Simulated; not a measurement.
# Se on Na(100): change of the work function, part 2 of 2

How does Se on the top site change the work function of Na(100) as the layer fills?

Plane-wave DFT, PBEsol, built-in PAW (the session's first sound run).

So far, work function, upper face (eV): step 2 (the clean slab) 2.60; step 3 (46 atoms, coverage 0.111 ML, cell 3x3) 2.76; step 4 (21 atoms, coverage 0.25 ML, cell 2x2) 2.68.

## Step 5: Adsorbate added, k-mesh 4×4×1, coverage 0.5 ML

System of this step: Se/Na(100). The cell holds 22 atoms: 20 Na and 2 Se. Cell: a = 8.460 Å, b = 8.460 Å, c = 29.085 Å, α = 90.0°, β = 90.0°, γ = 90.0°. Vacuum lies along c.

File input.yaml:

```yaml
crystal:
  lattice:
    - [8.46, 0.0, 0.0]
    - [0.0, 8.46, 0.0]
    - [0.0, 0.0, 29.0849625032]
  atoms:
    - { symbol: Na, position: [0.0, 0.0, 0.3094382535] }
    - { symbol: Na, position: [0.25, 0.25, 0.3821562431] }
    - { symbol: Na, position: [0.0, 0.0, 0.4497990976] }
    - { symbol: Na, position: [0.25, 0.25, 0.5177900538] }
    - { symbol: Na, position: [0.0, 0.0, 0.5873125159] }
    - { symbol: Na, position: [0.0, 0.5, 0.3094382535] }
    - { symbol: Na, position: [0.25, 0.75, 0.3821562431] }
    - { symbol: Na, position: [0.0, 0.5, 0.4497990976] }
    - { symbol: Na, position: [0.25, 0.75, 0.5177900538] }
    - { symbol: Na, position: [0.0, 0.5, 0.5873125159] }
    - { symbol: Na, position: [0.5, 0.0, 0.3094382535] }
    - { symbol: Na, position: [0.75, 0.25, 0.3821562431] }
    - { symbol: Na, position: [0.5, 0.0, 0.4497990976] }
    - { symbol: Na, position: [0.75, 0.25, 0.5177900538] }
    - { symbol: Na, position: [0.5, 0.0, 0.5873125159] }
    - { symbol: Na, position: [0.5, 0.5, 0.3094382535] }
    - { symbol: Na, position: [0.75, 0.75, 0.3821562431] }
    - { symbol: Na, position: [0.5, 0.5, 0.4497990976] }
    - { symbol: Na, position: [0.75, 0.75, 0.5177900538] }
    - { symbol: Na, position: [0.5, 0.5, 0.5873125159] }
    - { symbol: Se, position: [0.0, 0.0, 0.6905617465] }
    - { symbol: Se, position: [0.5, 0.5, 0.6905617465] }
kpoints:
  mp_grid: { grid: [4, 4, 1] }
hamiltonian:
  xc: pbesol
scf:
  occupations: { method: fermi_dirac, width: 0.1 }
  convergence: { dr2_threshold: 1.0e-08 }
efield:
  axis: 3
  dipole_correction: true
  ramp_position: 0.97
  ramp_width: 0.06
relax:
  f_tol: 0.02
  max_steps: 60
  constraints: [{ sites: [0, 1, 5, 6, 10, 11, 15, 16] }]
output:
  bader: true
  dos: { projected: true, e_range: [-8, 4] }
  write_potential: true
  write_density: true
  volumetric_format: npy
```

Run with:

```sh
> dft run input.yaml --threads 4 --pin off --max-ram 12288MiB --backend cpu --events-out ev --progress --plain --runs-dir out
```

Run time: 17 min. Hardware: 4 threads of Arm Neoverse V1, shared host; peak memory 5.3 GiB; 69 min of CPU time.

Relaxation path (22 of 31):

| step | energy less that of the first step (eV) | largest force component (eV/Å) |
| --- | --- | --- |
| 1 | 0.0000 | 1.0457 |
| 2 | -0.4840 | 0.9836 |
| 4 | -1.3502 | 0.5277 |
| 5 | -1.6540 | 0.5119 |
| 7 | -2.2234 | 0.4261 |
| 8 | -2.4532 | 0.3439 |
| 10 | -2.7345 | 0.1199 |
| 11 | -2.7855 | 0.0372 |
| 12 | -2.8276 | 0.0710 |
| 14 | -3.2569 | 0.2769 |
| 15 | -3.6665 | 0.3967 |
| 17 | -4.6716 | 0.3533 |
| 18 | -5.0673 | 0.2438 |
| 20 | -5.3414 | 0.2942 |
| 21 | -5.3921 | 0.0888 |
| 22 | -5.4192 | 0.0293 |
| 24 | -5.4489 | 0.0279 |
| 25 | -5.4593 | 0.0241 |
| 27 | -5.4731 | 0.0083 |
| 28 | -5.4772 | 0.0127 |
| 30 | -5.4813 | 0.0319 |
| 31 | -5.4817 | 0.0099 |

The run keeps the 16 symmetry operations that it works with, so distortions that break them were not tested.

The atoms that moved most (Å):

| atom | dx | dy | dz | length |
| --- | --- | --- | --- | --- |
| Na15 | 0.000 | 0.000 | 3.699 | 3.699 |
| Na10 | 0.000 | 0.000 | 3.699 | 3.699 |
| Na4 | 0.000 | 0.000 | 3.561 | 3.561 |
| Na14 | 0.000 | 0.000 | 3.561 | 3.561 |
| Na9 | 0.000 | 0.000 | 3.561 | 3.561 |
| Na19 | 0.000 | 0.000 | 3.561 | 3.561 |
| Se21 | 0.000 | 0.000 | -1.404 | 1.404 |
| Se22 | 0.000 | 0.000 | -1.404 | 1.404 |

Final coordinates:

```xyz
22
Lattice="8.4600 0.0000 0.0000 0.0000 8.4600 0.0000 0.0000 0.0000 29.0850" Properties=species:S:1:pos:R:3
Na    0.0000    0.0000    9.0000
Na    2.1150    2.1150   11.1150
Na    0.0000    0.0000   12.7260
Na    2.1150    2.1150   18.6206
Na    0.0000    0.0000   15.9641
Na    0.0000    4.2300    9.0000
Na    2.1150    6.3450   11.1150
Na    0.0000    4.2300   13.4922
Na    2.1150    6.3450   18.6206
Na    0.0000    4.2300   20.7812
Na    4.2300    0.0000    9.0000
Na    6.3450    2.1150   11.1150
Na    4.2300    0.0000   13.4922
Na    6.3450    2.1150   18.6206
Na    4.2300    0.0000   20.7812
Na    4.2300    4.2300    9.0000
Na    6.3450    6.3450   11.1150
Na    4.2300    4.2300   12.7260
Na    6.3450    6.3450   18.6206
Na    4.2300    4.2300   15.9641
Se    0.0000    0.0000   18.6814
Se    4.2300    4.2300   18.6814
```

The relaxation took 31 steps and lowered the energy by 5.5 eV; the largest force on the free atoms ends at 0.0099 eV/Å.

The covered face has 2.58 eV, -0.03 eV against the clean one; the bare back face has moved by +0.01 eV, a measure of how thin the slab is. The added atoms end 2.1 Å under the highest substrate atom on average, so this is no overlayer any more.

## Step 6: The covered slab, k-mesh 7×7×1, coverage 1 ML

System of this step: Se/Na(100). The cell holds 6 atoms: 5 Na and 1 Se. Cell: a = 4.230 Å, b = 4.230 Å, c = 29.085 Å, α = 90.0°, β = 90.0°, γ = 90.0°. Vacuum lies along c.

input.yaml, the sections that differ from step 5:

```yaml
crystal:
  lattice:
    - [4.23, 0.0, 0.0]
    - [0.0, 4.23, 0.0]
    - [0.0, 0.0, 29.0849625032]
  atoms:
    - { symbol: Na, position: [0.0, 0.0, 0.3094382535] }
    - { symbol: Na, position: [0.5, 0.5, 0.3821562431] }
    - { symbol: Na, position: [0.0, 0.0, 0.4497990976] }
    - { symbol: Na, position: [0.5, 0.5, 0.5177900538] }
    - { symbol: Na, position: [0.0, 0.0, 0.5873125159] }
    - { symbol: Se, position: [0.0, 0.0, 0.6905617465] }
kpoints:
  mp_grid: { grid: [7, 7, 1] }
relax:
  f_tol: 0.02
  max_steps: 60
  constraints: [{ sites: [0, 1] }]
output:
  bader: true
  write_potential: true
  write_density: true
  volumetric_format: npy
# hamiltonian, scf, efield: as in step 5
```

Elapsed: 36 s, on 4 threads; peak memory 0.83 GiB; 2.3 min of CPU time.

The steps of the relaxation:

| step | energy less that of the first step (eV) | largest force component (eV/Å) |
| --- | --- | --- |
| 1 | 0.0000 | 0.8050 |
| 2 | -0.0736 | 0.6868 |
| 3 | -0.1382 | 0.4698 |
| 4 | -0.1556 | 0.4696 |
| 5 | -0.1785 | 0.0183 |
| 6 | -0.1788 | 0.0042 |
| 7 | -0.1789 | 0.0022 |

Forces are held to the 8 operations that the run works with; a distortion that breaks them can't arise in this run.

The atoms that moved most (Å):

| atom | dx | dy | dz | length |
| --- | --- | --- | --- | --- |
| Na5 | 0.000 | 0.000 | 0.443 | 0.443 |
| Se6 | 0.000 | 0.000 | 0.080 | 0.080 |
| Na3 | 0.000 | 0.000 | 0.075 | 0.075 |
| Na4 | 0.000 | 0.000 | 0.071 | 0.071 |

Running mean over 2.115 Å of the planar mean; the ramp of the sawtooth is left out. Electron's electrostatic potential energy less the Fermi level against z:

| z (Å) | electron's electrostatic potential energy less the Fermi level (eV) |
| --- | --- |
| 3.5 | 2.72 |
| 4.0 | 2.72 |
| 4.5 | 2.72 |
| 5.0 | 2.71 |
| 5.5 | 2.69 |
| 6.0 | 2.64 |
| 6.5 | 2.52 |
| 7.0 | 2.28 |
| 7.5 | 1.72 |
| 8.0 | 0.474 |
| 8.5 | -0.565 |
| 9.0 | -0.883 |
| 9.5 | -0.928 |
| 10.0 | -0.890 |
| 10.5 | -0.854 |
| 11.0 | -0.854 |
| 11.5 | -0.904 |
| 12.0 | -1.03 |
| 12.5 | -1.000 |
| 13.0 | -0.940 |
| 13.5 | -1.00 |
| 14.0 | -1.21 |
| 14.5 | -1.10 |
| 15.0 | -0.890 |
| 15.5 | -0.759 |
| 16.0 | -0.406 |
| 16.5 | -0.262 |
| 17.0 | -0.508 |
| 17.5 | -0.155 |
| 18.0 | 0.696 |
| 18.5 | 1.92 |
| 19.0 | 2.76 |
| 19.5 | 2.64 |
| 20.0 | 2.36 |
| 20.5 | 2.76 |
| 21.0 | 3.90 |
| 21.5 | 5.20 |
| 22.0 | 6.26 |
| 22.5 | 6.64 |
| 23.0 | 6.73 |
| 23.5 | 6.75 |
| 24.0 | 6.75 |
| 24.5 | 6.75 |
| 25.0 | 6.75 |
| 25.5 | 6.75 |

The relaxation took 7 steps and lowered the energy by 0.18 eV; the largest force on the free atoms ends at 0.0022 eV/Å.

The covered face has 6.75 eV, +4.15 eV against the clean one; the bare back face has moved by +0.12 eV, a measure of how thin the slab is.

## Step 7: Work function against coverage

This step: plane-wave DFT, PBEsol, built-in PAW; work function against coverage.

The runs are now put side by side.

This step gave:

- work function of the clean face: 2.604 eV
- largest change of the work function: 4.147 eV

Table of work function of the covered face by coverage:

| coverage (adsorbates/nm²) | work function of the covered face (eV) |
| --- | --- |
| 0.00 | 2.60 |
| 0.62 | 2.76 |
| 1.40 | 2.68 |
| 2.79 | 2.58 |
| 5.59 | 6.75 |

The dipole per adsorbate comes from the change of the cell's dipole. Coverage, by row:

| coverage (1/nm²) | coverage (ML) | work function (eV) | change (eV) | dipole per adsorbate, positive end outwards (debye) | mean height of the added atoms over the highest substrate atom (Å) |
| --- | --- | --- | --- | --- | --- |
| 0.6209 | 0.1111 | 2.763 | 0.1581 | -0.559 | 0.7119 |
| 1.397 | 0.25 | 2.681 | 0.07645 | -0.174 | -1.041 |
| 2.794 | 0.5 | 2.577 | -0.02698 | 0.036 | -2.1 |
| 5.589 | 1 | 6.752 | 4.147 | -1.912 | 2.64 |

## Step 8: The 0.25 ML cell at another level of theory, cutoff 1440 eV, functional PBE

This step: plane-wave DFT, PBE, JTH PAW.

System of this step: Se/Na(100). The cell holds 21 atoms: 20 Na and 1 Se. Cell: a = 8.460 Å, b = 8.460 Å, c = 29.085 Å, α = 90.0°, β = 90.0°, γ = 90.0°. Vacuum lies along c.

The geometry is kept and the functional is PBE; other changes against the main runs: JTH PAW files and cutoff 420 → 1440.

File input.yaml:

```yaml
crystal:
  lattice:
    - [8.46, 0.0, 0.0]
    - [0.0, 8.46, 0.0]
    - [0.0, 0.0, 29.0849625032]
  atoms:
    - { symbol: Na, position: [0.0, 0.0, 0.3094382535] }
    - { symbol: Na, position: [0.25, 0.25, 0.3821562431] }
    - { symbol: Na, position: [0.0, 0.0, 0.4122407961] }
    - { symbol: Na, position: [0.2324153372, 0.2324153372, 0.5680609851] }
    - { symbol: Na, position: [0.0, 0.0, 0.5055764465] }
    - { symbol: Na, position: [0.0, 0.5, 0.3094382535] }
    - { symbol: Na, position: [0.25, 0.75, 0.3821562431] }
    - { symbol: Na, position: [0.0, 0.5, 0.4697195734] }
    - { symbol: Na, position: [0.2324153372, 0.7675846628, 0.5680609851] }
    - { symbol: Na, position: [0.0, 0.5, 0.63385712] }
    - { symbol: Na, position: [0.5, 0.0, 0.3094382535] }
    - { symbol: Na, position: [0.75, 0.25, 0.3821562431] }
    - { symbol: Na, position: [0.5, 0.0, 0.4697195734] }
    - { symbol: Na, position: [0.7675846628, 0.2324153372, 0.5680609851] }
    - { symbol: Na, position: [0.5, 0.0, 0.63385712] }
    - { symbol: Na, position: [0.5, 0.5, 0.3094382535] }
    - { symbol: Na, position: [0.75, 0.75, 0.3821562431] }
    - { symbol: Na, position: [0.5, 0.5, 0.4772380016] }
    - { symbol: Na, position: [0.7675846628, 0.7675846628, 0.5680609851] }
    - { symbol: Na, position: [0.5, 0.5, 0.6249583449] }
    - { symbol: Se, position: [0.0, 0.0, 0.5980567191] }
kpoints:
  mp_grid: { grid: [4, 4, 1] }
hamiltonian:
  xc: pbe
  pseudopotentials: { kind: paw, source: jth }
scf:
  occupations: { method: fermi_dirac, width: 0.1 }
  convergence: { dr2_threshold: 1.0e-08 }
efield:
  axis: 3
  dipole_correction: true
  ramp_position: 0.97
  ramp_width: 0.06
output:
  write_potential: true
  write_density: true
  volumetric_format: npy
```

Run time: 8.3 min. Hardware: 4 threads; peak memory 12 GiB.

This step gave:

```
energy at zero smearing        : -32303.5526 eV
work function, upper face      : 2.681 eV
work function, lower face      : 2.572 eV
dipole along the normal        : -0.04294 e·Å
step between the vacuum levels : 0.1086 eV
```

The work function comes to 2.68 eV, -0.00 eV from the first level.

## Step 9: The 0.25 ML cell at another level of theory, cutoff 420 eV, functional revpbe

This step: plane-wave DFT, revPBE, built-in PAW.

The geometry is kept and the functional is revPBE.

Edit input.yaml of step 8 so:

```diff
@@ -30,4 +30,3 @@
 hamiltonian:
-  xc: pbe
-  pseudopotentials: { kind: paw, source: jth }
+  xc: revpbe
 scf:
```

Run time: 52 s. Hardware: 4 threads; peak memory 4.6 GiB.

This step gave:

* energy at zero smearing: -35240.2633 eV
* work function, upper face: 2.585 eV
* work function, lower face: 2.492 eV
* dipole along the normal: -0.03694 e·Å
* step between the vacuum levels: 0.09341 eV

The work function comes to 2.59 eV, -0.10 eV from the first level.

## Step 10: The 0.25 ML cell at another level of theory, cutoff 1197.3 eV, functional PBE

This step: plane-wave DFT, PBE, norm-conserving.

The geometry is kept and the functional is PBE; other changes against the main runs: norm-conserving files and cutoff 420 → 1197.3.

Edit input.yaml of step 9 so:

```diff
@@ -30,3 +30,4 @@
 hamiltonian:
-  xc: revpbe
+  xc: pbe
+  pseudopotentials: { kind: nc }
 scf:
```

It took 4.4 min on 4 threads; peak memory 10 GiB; 17 min of CPU time.

The work function comes to 2.68 eV, -0.00 eV from the first level.

## Step 11: The 0.25 ML cell at another level of theory, cutoff 420 eV, functional PBE

This step: plane-wave DFT, PBE, built-in PAW.

The geometry is kept and the functional is PBE.

Edit input.yaml of step 10 so:

```diff
@@ -31,3 +31,2 @@
   xc: pbe
-  pseudopotentials: { kind: nc }
 scf:
```

It took 50 s on 4 threads; peak memory 4.6 GiB; 3.3 min of CPU time.

The work function comes to 2.68 eV, -0.00 eV from the first level.

## Step 12: Comparing the runs

Times are for 4 threads of Arm Neoverse V1, shared host. The series side by side:

| no. | functional | work function, upper face (eV) | dipole along the normal (e·Å) | time | memory (GiB) |
| --- | --- | --- | --- | --- | --- |
| 1 | pbe | 2.681 | -0.04294 | 8.3 min | 12 |
| 2 | revpbe | 2.585 | -0.03694 | 52 s | 4.6 |
| 3 | pbe | 2.680 | -0.04302 | 4.4 min | 10 |
| 4 | pbe | 2.680 | -0.04301 | 50 s | 4.6 |

## Step 13: The same run with other settings: hamiltonian.xc = "lda"

This step: plane-wave DFT, PBEsol, built-in PAW, but for the change named below.

System of this step: Se/Na(100). The cell holds 6 atoms: 5 Na and 1 Se. Cell: a = 4.230 Å, b = 4.230 Å, c = 29.085 Å, α = 90.0°, β = 90.0°, γ = 90.0°. Vacuum lies along c.

A run with a changed input: it repeats the earlier run at 1 ML with hamiltonian.xc from pbesol to lda.

input.yaml, the sections that differ from step 11:

```yaml
crystal:
  lattice:
    - [4.23, 0.0, 0.0]
    - [0.0, 4.23, 0.0]
    - [0.0, 0.0, 29.0849625032]
  atoms:
    - { symbol: Na, position: [0.0, 0.0, 0.3094382535] }
    - { symbol: Na, position: [0.5, 0.5, 0.3821562431] }
    - { symbol: Na, position: [0.0, 0.0, 0.4497990976] }
    - { symbol: Na, position: [0.5, 0.5, 0.5177900538] }
    - { symbol: Na, position: [0.0, 0.0, 0.5873125159] }
    - { symbol: Se, position: [0.0, 0.0, 0.6905617465] }
kpoints:
  mp_grid: { grid: [7, 7, 1] }
hamiltonian:
  xc: lda
relax:
  f_tol: 0.02
  max_steps: 60
  constraints: [{ sites: [0, 1] }]
output:
  bader: true
  write_potential: true
  write_density: true
  volumetric_format: npy
# scf, efield: as in step 11
```

It took 32 s on 4 threads; peak memory 0.78 GiB.

Relaxation path:

| step | energy less that of the first step (eV) | largest force component (eV/Å) |
| --- | --- | --- |
| 1 | 0.0000 | 0.8186 |
| 2 | -0.0893 | 0.7112 |
| 3 | -0.2020 | 0.2788 |
| 4 | -0.2101 | 0.1421 |
| 5 | -0.2143 | 0.0352 |
| 6 | -0.2155 | 0.0161 |
| 7 | -0.2156 | 0.0064 |

The run keeps the 8 symmetry operations that it works with, so distortions that break them were not tested.

The atoms that moved most (Å):

| atom | dx | dy | dz | length |
| --- | --- | --- | --- | --- |
| Se6 | 0.000 | 0.000 | -0.549 | 0.549 |
| Na4 | 0.000 | 0.000 | -0.245 | 0.245 |
| Na5 | 0.000 | 0.000 | -0.143 | 0.143 |
| Na3 | 0.000 | 0.000 | -0.095 | 0.095 |

Final coordinates:

```cif
data_structure
_symmetry_space_group_name_H-M 'P 1'
_symmetry_Int_Tables_number 1
_cell_length_a 4.2300
_cell_length_b 4.2300
_cell_length_c 29.0850
_cell_angle_alpha 90.000
_cell_angle_beta 90.000
_cell_angle_gamma 90.000
_cell_volume 520.41
loop_
_atom_site_label
_atom_site_type_symbol
_atom_site_fract_x
_atom_site_fract_y
_atom_site_fract_z
_atom_site_occupancy
Na1 Na 0.00000 0.00000 0.30944 1
Na2 Na 0.50000 0.50000 0.38216 1
Na3 Na 0.00000 0.00000 0.44653 1
Na4 Na 0.50000 0.50000 0.50937 1
Na5 Na 0.00000 0.00000 0.58239 1
Se6 Se 0.00000 0.00000 0.67170 1
```

This step gave:

- energy at zero smearing: -12714.1191 eV
- work function, upper face: 6.919 eV
- work function, lower face: 2.824 eV
- dipole along the normal: -0.4049 e·Å
- step between the vacuum levels: 4.094 eV

| quantity | this run | earlier run | difference |
| --- | --- | --- | --- |
| work function, upper face (eV) | 6.919 | 6.752 | 0.17 |
| work function, lower face (eV) | 2.824 | 2.721 | 0.10 |
| dipole along the normal (e·Å) | -0.4049 | -0.3985 | -0.0063 |

What moves beyond 0.01 in its unit (for the dipole 0.5 % and 5e-5 e·Å): work function, upper face (+0.167 eV), work function, lower face (+0.103 eV) and dipole along the normal (-0.00634 e·Å).

## Step 14: A changed input

This step: plane-wave DFT, PBEsol, built-in PAW.

System of this step: Na(100). The cell holds 5 atoms: 5 Na. Its edges and angles: a = 4.230 Å, b = 4.230 Å, c = 26.460 Å, α = 90.0°, β = 90.0°, γ = 90.0°. Vacuum lies along c.

Another changed input: it repeats the earlier run at 0 ML with basis.ecutwfc to 200 eV and scf.algorithm to density_mixing.

input.yaml, the sections that differ from step 13:

```yaml
crystal:
  lattice:
    - [4.23, 0.0, 0.0]
    - [0.0, 4.23, 0.0]
    - [0.0, 0.0, 26.46]
  atoms:
    - { symbol: Na, position: [0.0, 0.0, 0.3401360544] }
    - { symbol: Na, position: [0.5, 0.5, 0.4200680272] }
    - { symbol: Na, position: [0.0, 0.0, 0.5] }
    - { symbol: Na, position: [0.5, 0.5, 0.5799319728] }
    - { symbol: Na, position: [0.0, 0.0, 0.6598639456] }
hamiltonian:
  xc: pbesol
scf:
  occupations: { method: fermi_dirac, width: 0.1 }
  convergence: { dr2_threshold: 1.0e-08 }
  algorithm: density_mixing
output:
  write_potential: true
  write_density: true
  volumetric_format: npy
basis:
  ecutwfc: "200 eV"
# kpoints, efield, relax: as in step 13
```

Wall time 4.2 s (4 threads); peak memory 0.38 GiB; 15 s of CPU time.

| quantity | this run | earlier run | difference |
| --- | --- | --- | --- |
| work function, upper face (eV) | 2.686 | 2.604 | 0.082 |
| dipole along the normal (e·Å) | -7.20e-4 | -3.63e-4 | -3.6e-4 |

What moves beyond 0.01 in its unit (for the dipole 0.5 % and 5e-5 e·Å): work function, upper face (+0.0817 eV) and dipole along the normal (-0.000357 e·Å).

With this change the program also warns of density in the ramp of the sawtooth; these numbers are not the system's.

## Step 15: What came out

- work function of the clean face: 2.60 eV
- work function at 0.11 ML: 2.76 eV
- work function at 0.25 ML: 2.68 eV
- work function at 0.5 ML: 2.58 eV
- work function at 1 ML: 6.75 eV
- dipole per adsorbate at 0.11 ML, positive end outwards: -0.56 D

**Reading.** Se raises the work function of Na(100) at the lowest coverage, by 0.16 eV: the adsorbate layer has its negative end outwards. At some coverage the adsorbate ends level with or under the highest substrate atom. The slab has 5 layers, at the tabulated experimental lattice constant, one starting site was run, and quantum-size effects of a slab this thin can reach one or two tenths of an eV.

[Logs are printed without paths, hosts, clocks, repeated set-up lines and the standing remarks that a program may print on its own settings, such as how far it seeks lower states.]

[Hosts, paths, dates, database ids (printed as entryN), source tags and the programs' standing remarks are cut or masked in the printed files.]

[Maps of the electrostatic potential energy from the program leave out the sawtooth potential of an applied field or a dipole correction, so their vacuum need not be flat; planar profiles and work functions include it.]
